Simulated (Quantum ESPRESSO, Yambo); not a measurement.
An input for Quantum ESPRESSO 7.5 (WSeS (2H monolayer (Janus))):

```
&control
  calculation = 'vc-relax'
  prefix = 'x'
  outdir = 'o'
  pseudo_dir = 'pseudo'
  forc_conv_thr = 4e-4
  nstep = 60
/
&system
  ibrav = 0
  nat = 3
  ntyp = 3
  ecutwfc = 98.89999999999999
  nbnd = 23
  force_symmorphic = .true.
  occupations = 'smearing'
  smearing = 'fd'
  degauss = 0.002
/
&electrons
  conv_thr = 1e-9
  electron_maxstep = 80
  mixing_beta = 0.5
/
&ions
/
&cell
  press_conv_thr = 0.3
  cell_dofree = '2Dxy'
/
ATOMIC_SPECIES
  W 183.84 W.upf
  S 32.06 S.upf
  Se 78.971 Se.upf
CELL_PARAMETERS angstrom
  3.7051087950 -0.0000000000 0.0000000000
  -1.8525543975 3.2087183403 0.0000000000
  0.0000000000 0.0000000000 16.0000000000
ATOMIC_POSITIONS crystal
  W 0.3333333333 0.6666666667 0.5000000000
  S 0.6666666667 0.3333333333 0.6130495794
  Se 0.6666666667 0.3333333333 0.3869504206
K_POINTS automatic
  6 6 1 0 0 0
```

```sh
OMP_NUM_THREADS=1 mpirun -n 8 pw.x -nk 8 -in pw.in > pw.out
```

**Question.** How long will it take on 8 MPI ranks of Arm Neoverse N1, shared host, and how much memory?

It took 6.6 min; on shared hardware allow 3.3 min to 13 min. Peak host memory was 1.5 GiB.

[Paths, hosts, dates, memory and timing lines, banners, echoed tables and standing remarks are left out of the program output.]

[Logs are printed without paths, hosts, clocks, repeated set-up lines and the standing remarks that a program may print on its own settings, such as how far it seeks lower states.]

[Runs of the session that timed out or met a known fault of the program may be left out.]

[Hosts, paths, dates, database ids (printed as entryN), source tags and the programs' standing remarks are cut or masked in the printed files.]
